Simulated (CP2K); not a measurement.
# NEXAFS of morpholine from linear-response TDDFT

Wanted: line positions and strengths at the C K edge of morpholine.

Program: CP2K 2026.2. Level of theory: linear-response TDDFT with core-valence separation, all-electron GAPW. Results are calculated unless marked as measured.

### Step 1. The starting structure

Bond lengths: C1–C2 1.536 Å, C2–O3 1.435 Å, O3–C4 1.435 Å, C4–C5 1.536 Å, C1–N6 1.473 Å, C5–N6 1.473 Å, C1–H7 1.097 Å, C1–H8 1.095 Å, C2–H9 1.097 Å, C2–H10 1.095 Å, C4–H11 1.097 Å, C4–H12 1.095 Å, C5–H13 1.095 Å, C5–H14 1.097 Å. Angles: C1–C2–O3 111.1°, C1–C2–H9 111.3°, C1–C2–H10 109.8°, O3–C2–H9 109.2°, O3–C2–H10 107.6°, H9–C2–H10 107.7°, C2–C1–N6 111.9°, C2–C1–H7 109.5°, C2–C1–H8 109.6°, N6–C1–H7 108.9°, N6–C1–H8 109.1°, H7–C1–H8 107.7°, C2–O3–C4 110.0°, O3–C4–C5 111.1°.

### Step 2. Geometry

The start structure is a rough guess, built from the bonding pattern.

File run.inp:

```
&GLOBAL
  PROJECT mol
  RUN_TYPE GEO_OPT
  PRINT_LEVEL LOW
  PREFERRED_DIAG_LIBRARY SCALAPACK
&END GLOBAL
&MOTION
  &GEO_OPT
    OPTIMIZER BFGS
    MAX_ITER 60
    MAX_FORCE 6.0E-4
    MAX_DR 6.0E-3
    RMS_DR 3.0E-3
  &END GEO_OPT
&END MOTION
&FORCE_EVAL
  &DFT
    BASIS_SET_FILE_NAME BASIS_MOLOPT_UZH
    POTENTIAL_FILE_NAME POTENTIAL_UZH
    CHARGE 0
    &MGRID
      CUTOFF 320
      REL_CUTOFF 40
    &END MGRID
    &SCF
      EPS_SCF 1.0E-6
      MAX_SCF 60
    &END SCF
    &XC
      &XC_FUNCTIONAL PBE
      &END XC_FUNCTIONAL
    &END XC
  &END DFT
  &SUBSYS
    &CELL
      ABC 12 12 12
      PERIODIC XYZ
    &END CELL
    &TOPOLOGY
      &CENTER_COORDINATES
      &END CENTER_COORDINATES
    &END TOPOLOGY
    &COORD
      C     1.207000   -0.526400   -0.288800
      C     0.062700   -1.490500    0.058000
      O    -1.205000   -0.953700   -0.346100
      C    -1.430100    0.308600    0.297700
      C    -0.316400    1.309700   -0.044200
      N     1.015000    0.798800    0.324900
      H     1.267500   -0.407700   -1.377600
      H     2.158400   -0.946200    0.053400
      H     0.037000   -1.707900    1.132600
      H     0.203600   -2.438800   -0.470400
      H    -1.507200    0.153300    1.380600
      H    -2.393600    0.691500   -0.053300
      H    -0.496700    2.253800    0.479800
      H    -0.330400    1.518100   -1.121000
      H     1.728200    1.437300   -0.025400
    &END COORD
    &KIND C
      BASIS_SET TZV2P-MOLOPT-PBE-GTH-q4
      POTENTIAL GTH-PBE-q4
    &END KIND
    &KIND O
      BASIS_SET TZV2P-MOLOPT-PBE-GTH-q6
      POTENTIAL GTH-PBE-q6
    &END KIND
    &KIND N
      BASIS_SET TZV2P-MOLOPT-PBE-GTH-q5
      POTENTIAL GTH-PBE-q5
    &END KIND
    &KIND H
      BASIS_SET TZV2P-MOLOPT-PBE-GTH-q1
      POTENTIAL GTH-PBE-q1
    &END KIND
  &END SUBSYS
&END FORCE_EVAL
```

Launch:

```console
OMP_NUM_THREADS=2 cp2k.psmp -i run.inp -o run.out
```

Numbers of over 12 decimals in the logs are rounded to 6 here.

What it wrote:

```text
 [... set-up and first SCF ...]
    14 DIIS/Diag.  0.61E-06    1.1     0.00000064       -54.0532213654 -6.64E-12
  *** SCF run converged in    14 steps ***
  Electronic density on regular grids:        -36.0000000083       -0.0000000083
  Core density on regular grids:               35.9999999977       -0.0000000023
  Total charge density on r-space grids:       -0.0000000106
  Total charge density g-space grids:          -0.0000000106
  Overlap energy of the core charge distribution:               2.3025e-06
[...]
Total charge density on r-space grids:        0.0000000341
  Total charge density g-space grids:           0.0000000341
  Overlap energy of the core charge distribution:               1.89525e-06
  Self energy of the core charge distribution:               -132.372774
  Core Hamiltonian energy:                                     40.467068
  Hartree energy:                                              54.143830
  Exchange-correlation energy:                                -16.294743
  Total energy:                                               -54.056617
 ENERGY| Total FORCE_EVAL ( QS ) energy [hartree]            -54.056617
```

Elapsed: 3.9 min, on 2 threads of Arm Neoverse V2, shared host; peak memory 1 GiB.

The optimisation converged. Bond lengths (Å): C1–C2 1.525, C1–N6 1.469, C2–O3 1.438, O3–C4 1.438, C4–C5 1.525, C5–N6 1.469, C–H 1.098 to 1.110, N–H 1.020.

### Step 3. C K edge, PBEh(45%), aug-cc-pVDZ

One atom of each bonding pattern is excited: C1 (bonded to C, N and 2 H), counted 2 times and C2 (bonded to C, O and 2 H), counted 2 times.

File run.inp:

```
&GLOBAL
  PROJECT mol
  RUN_TYPE ENERGY
  PRINT_LEVEL LOW
  PREFERRED_DIAG_LIBRARY SCALAPACK
&END GLOBAL
&FORCE_EVAL
  &DFT
    BASIS_SET_FILE_NAME EMSL_BASIS_SETS
    POTENTIAL_FILE_NAME POTENTIAL
    AUTO_BASIS RI_XAS MEDIUM
    CHARGE 0
    &MGRID
      CUTOFF 300
      REL_CUTOFF 50
      NGRIDS 5
    &END MGRID
    &QS
      METHOD GAPW
    &END QS
    &POISSON
      PERIODIC NONE
      PSOLVER WAVELET
    &END POISSON
    &SCF
      SCF_GUESS ATOMIC
      EPS_SCF 1.0E-07
      MAX_SCF 60
    &END SCF
    &XC
      &XC_FUNCTIONAL
        &HYB_GGA_XC_PBEH
          _BETA 0.45
        &END HYB_GGA_XC_PBEH
      &END XC_FUNCTIONAL
      &HF
        FRACTION 0.45
        &MEMORY
          MAX_MEMORY 6000
        &END MEMORY
      &END HF
    &END XC
    &XAS_TDP
      &DONOR_STATES
        DEFINE_EXCITED BY_INDEX
        ATOM_LIST 1 2
        STATE_TYPES 1s 1s
        N_SEARCH 6
        LOCALIZE
      &END DONOR_STATES
      TAMM_DANCOFF T
      N_EXCITED 30
      GRID C 150 200
      &KERNEL
        RI_REGION 3
        &XC_FUNCTIONAL
          &HYB_GGA_XC_PBEH
            _BETA 0.45
          &END HYB_GGA_XC_PBEH
        &END XC_FUNCTIONAL
        &EXACT_EXCHANGE
          FRACTION 0.45
        &END EXACT_EXCHANGE
      &END KERNEL
    &END XAS_TDP
    &LOCALIZE
    &END LOCALIZE
  &END DFT
  &SUBSYS
    &CELL
      ABC 13 13 13
      PERIODIC NONE
    &END CELL
    &TOPOLOGY
      &CENTER_COORDINATES
      &END CENTER_COORDINATES
    &END TOPOLOGY
    &COORD
      C     1.194459   -0.550058   -0.339499
      C     0.056706   -1.482972    0.060555
      O    -1.221526   -0.935574   -0.306450
      C    -1.408340    0.344620    0.321152
      C    -0.305032    1.321538   -0.071367
      N     0.991406    0.748951    0.314868
      H     1.212994   -0.474570   -1.446989
      H     2.154115   -0.974855   -0.009832
      H     0.084988   -1.656586    1.152874
      H     0.135228   -2.447291   -0.458202
      H    -1.419724    0.219944    1.420429
      H    -2.391373    0.704897   -0.009314
      H    -0.451909    2.275048    0.457224
      H    -0.380428    1.516964   -1.161728
      H     1.748437    1.389943    0.076280
    &END COORD
    &KIND C
      BASIS_SET aug-cc-pVDZ
      POTENTIAL ALL
    &END KIND
    &KIND O
      BASIS_SET aug-cc-pVDZ
      POTENTIAL ALL
    &END KIND
    &KIND N
      BASIS_SET aug-cc-pVDZ
      POTENTIAL ALL
    &END KIND
    &KIND H
      BASIS_SET aug-cc-pVDZ
      POTENTIAL ALL
    &END KIND
  &END SUBSYS
&END FORCE_EVAL
```

What it wrote:

```text
[banner, memory and clock lines left out]
 [... set-up lines ...]
 [... banner ...]
 TOTAL NUMBERS AND MAXIMUM NUMBERS
  Total number of            - Atomic kinds:                                   4
                             - Atoms:                                         15
                             - Shell sets:                                    93
                             - Shells:                                        99
                             - Primitive Cartesian functions:                165
                             - Cartesian basis functions:                    231
                             - Spherical basis functions:                    219
  Maximum angular momentum of the orbital basis functions:                     2
 SCF PARAMETERS         Density guess:                                    ATOMIC
                        max_scf:                                              60
                        max_scf_history:                                       0
                        max_diis:                                              4
                        eps_scf:                                        1.00E-07
                        eps_scf_history:                                0.00E+00
                        eps_diis:                                       1.00E-01
                        eps_eigval:                                     1.00E-05
                        level_shift [a.u.]:                             0.000000
                        Mixing method:                           DIRECT_P_MIXING
                        No outer SCF
 Extrapolation method: initial_guess
 Number of electrons:                                                         48
 Number of occupied orbitals:                                                 24
 Number of molecular orbitals:                                                24
 Number of orbital functions:                                                219
 Number of independent orbital functions:                                    219
 SCF WAVEFUNCTION OPTIMIZATION
  Step     Update method      Time    Convergence         Total energy    Change
     1 P_Mix/Diag. 0.40E+00   21.2     0.42807186      -289.3043490151 -2.89E+02
     2 P_Mix/Diag. 0.40E+00    4.0     0.27714532      -288.3412092192  9.63E-01
     3 P_Mix/Diag. 0.40E+00    3.9     0.17583993      -287.9222151799  4.19E-01
     4 P_Mix/Diag. 0.40E+00    3.8     0.11029025      -287.7310907698  1.91E-01
     5 P_Mix/Diag. 0.40E+00    3.9     0.06976701      -287.6387993448  9.23E-02
     6 DIIS/Diag.  0.37E-02    3.9     0.04903673      -287.5917291918  4.71E-02
     7 DIIS/Diag.  0.54E-03    3.8     0.00108950      -287.5334717271  5.83E-02
     8 DIIS/Diag.  0.16E-03    3.8     0.00028050      -287.5334727853 -1.06E-06
     9 DIIS/Diag.  0.16E-03    3.8     0.00015264      -287.5334728147 -2.94E-08
    10 DIIS/Diag.  0.43E-04    3.8     0.00009561      -287.5334728563 -4.17E-08
    11 DIIS/Diag.  0.74E-05    3.8     0.00000665      -287.5334728673 -1.09E-08
    12 DIIS/Diag.  0.28E-05    3.8     0.00000218      -287.5334728674 -1.51E-10
    13 DIIS/Diag.  0.74E-06    3.7     0.00000063      -287.5334728675 -1.61E-11
    14 DIIS/Diag.  0.71E-06    3.7     0.00000038      -287.5334728675 -1.08E-12
    15 DIIS/Diag.  0.18E-06    3.7     0.00000006      -287.5334728675 -3.98E-13
  *** SCF run converged in    15 steps ***
  Electronic density on regular grids:        -36.7635158044       11.2364841956
  Core density on regular grids:               48.0000000000       -0.0000000000
  Hard and soft densities (Lebedev):         -239.0808940236     -227.8444094981
  Total Rho_soft + Rho1_hard - Rho1_soft      -48.0000003300
  Total charge density (r-space):              -0.0000003300
  Total Rho_soft + Rho0_soft (g-space):        -0.0000004158
  Overlap energy of the core charge distribution:               5.28124e-06
  Self energy of the core charge distribution:               -249.854949
  Core Hamiltonian energy:                                    -38.670702
  Hartree energy:                                              90.132261
  Exchange-correlation energy:                                 -9.913958
  Hartree-Fock Exchange energy:                               -17.451588
  GAPW| Exc from hard and soft atomic rho1:                   -12.927667
  GAPW| local Eh = 1 center integrals:                        -48.846875
  Total energy:                                              -287.533473
  !===========================================================================!
  !                              XAS TDP                                      !
  !    Starting TDDFPT driven X-rays absorption spectroscopy calculations     !
  !===========================================================================!
  # Create and initialize the XAS_TDP environment
 LOCALIZE| The spread relative to a set of orbitals is computed
 LOCALIZE| Orbitals to be localized: Those with index between          1 and        6
 LOCALIZE| Spread defined by the Berry phase operator
 LOCALIZE| Optimal unitary transformation generated by Jacobi algorithm
  XAS_TDP| Reference calculation: Restricted Closed-Shell Kohn-Sham
  XAS_TDP| Tamm-Dancoff Approximation (TDA): On
  XAS_TDP| Transition Dipole Representation: VELOCITY
  XAS_TDP| EPS_PGF_XAS: 1.0E-05 (= EPS_PGF_ORB)
  XAS_TDP| EPS_FILTER: 1.0E-10
  XAS_TDP| Radial Grid(s) Info: Kind,  na,  nr
                                   C, 150, 200
  XAS_TDP| RI Region's Radius:  3.00 Ang
  XAS_TDP| XC Kernel Functional(s) used for the kernel:
 [... set-up lines ...]
  XAS_TDP| Exact Exchange Kernel: Yes
  EXACT_EXCHANGE| Scale: 0.450
  EXACT_EXCHANGE| Potential : Coulomb
  EXACT_EXCHANGE| EPS_SCREENING: 1.0E-08
  XAS_TDP| Overlap matrix occupation:  1.00
  # Localizing core orbitals for better identification
    Spread Functional     sum_in -w_i ln(|z_in|^2)    sum_in w_i(1-|z_in|^2)
                          sum_in w_i(1-|z_in|^2)/n
    Initial Spread (Berry) :                 7.0618655831        6.8237710407
                                             1.1372951734
    Localization by iterative Jacobi rotation
    Localization  for spin   1 converged in      2 iterations
    Spread Functional     sum_in -w_i ln(|z_in|^2)    sum_in w_i(1-|z_in|^2)
                          sum_in w_i(1-|z_in|^2)/n
    Total Spread (Berry) :                   0.5179331878        0.5174253790
                                             0.0862375632
  # Diagonalize localized MOs wrt the KS matrix in the subspace of each excited
    atom for better donor state identification.
  # Assign the relevant subset of the    6  lowest energy MOs to excited atoms
                    Associated    Associated        Distance to   MO spread (Ang^2)
  Spin  MO index    atom index     atom kind    MO center (Ang)   -w_i ln(|z_ij|^2)
     1         4             2             C          8.049E-05           2.755E-02
     1         6             1             C          4.295E-05           2.756E-02
  # Integrating the xc kernel on the atomic grids ...
      Excited atom, natoms in RI_REGION:
                 1                   12
                 2                   11
  # Computing the RI 3-center Coulomb integrals ...
  # Computing the RI 3-center Exchange integrals for batch    1(/   1) of 2 atoms of kind: C
  # Start of calculations for donor state of type 1s for atom   1 of kind C
    The following localized MO(s) have been associated with the donor state(s)
    based on the overlap with the components of a minimal STO basis:
                                             Spin   MO index     overlap(sum)
                                                1          6          0.99323
    The next best overlap for spin 1 is 0.00000 for MO with index    1
    Mulliken population analysis retricted to the associated MO(s) yields:
                                                  Spin  MO index     charge
                                                     1         6      0.993
    Calculations done:
    First singlet XAS excitation energy (eV):                284.350149
  # Start of calculations for donor state of type 1s for atom   2 of kind C
    The following localized MO(s) have been associated with the donor state(s)
    based on the overlap with the components of a minimal STO basis:
                                             Spin   MO index     overlap(sum)
                                                1          4          0.99338
    The next best overlap for spin 1 is 0.00000 for MO with index    1
    Mulliken population analysis retricted to the associated MO(s) yields:
                                                  Spin  MO index     charge
                                                     1         4      0.993
    Calculations done:
    First singlet XAS excitation energy (eV):                284.999757
  !===========================================================================!
  !     End of TDDFPT driven X-rays absorption spectroscopy calculations      !
  !===========================================================================!
 ENERGY| Total FORCE_EVAL ( QS ) energy [hartree]           -287.533473
```

It took 88 s on 2 threads; peak memory 2.5 GiB.

219 basis functions. The leading line of an atom is its first one with 35 % of the strongest within 2.5 eV of its lowest line over the strength cut. The first lines with a strength over 0.0015, states within 0.01 eV together:

```
                                atom  energy (eV)  states  strength, one atom
C1 (bonded to C, N and 2 H), 2 alike       284.35       1              0.0128
                                           284.99       1              0.0194
                                           285.30       1              0.0048
                                           285.69       1              0.0016
                                           286.01       1              0.0053
                                           286.27       1              0.0047
                                           286.68       1              0.0081
C2 (bonded to C, O and 2 H), 2 alike       285.00       1              0.0222
                                           285.55       1              0.0214
                                           285.64       1              0.0155
                                           285.99       1              0.0042
                                           286.66       1              0.0064
                                           287.17       1              0.0052
                                           287.57       1              0.0030
```

On this uncorrected scale the thresholds (GW2X ionisation energy less its shift, from the run below) lie at C1 286.5 and C2 287.0 eV; lines above them are discretised continuum.

Broadened with Gaussians of full width 0.5 eV, alike atoms added (oscillator strength per eV; rows of zeros left out):

```
E (eV)    sum     C1     C2
283.75  0.001  0.001  0.000
284.00  0.012  0.012  0.000
284.25  0.043  0.043  0.000
284.50  0.048  0.043  0.005
284.75  0.090  0.048  0.042
285.00  0.167  0.080  0.087
285.25  0.134  0.052  0.082
285.50  0.151  0.020  0.131
285.75  0.129  0.018  0.111
286.00  0.072  0.032  0.040
286.25  0.057  0.040  0.018
286.50  0.064  0.041  0.023
286.75  0.075  0.047  0.028
287.00  0.086  0.061  0.025
287.25  0.106  0.075  0.031
287.50  0.143  0.083  0.060
287.75  0.158  0.074  0.084
288.00  0.112  0.045  0.067
288.25  0.119  0.051  0.068
288.50  0.140  0.066  0.073
288.75  0.138  0.072  0.066
289.00  0.110  0.056  0.054
289.25  0.062  0.032  0.030
289.50  0.047  0.031  0.016
289.75  0.057  0.033  0.024
```

(Part 1 of 2 ends here.)

[Banner, clock and machine lines of the logs are left out without a mark of their own.]

[Logs are printed without paths, hosts, clocks, repeated set-up lines and the standing remarks that a program may print on its own settings, such as how far it seeks lower states.]

[Hosts, paths, dates, database ids (printed as entryN), source tags and the programs' standing remarks are cut or masked in the printed files.]
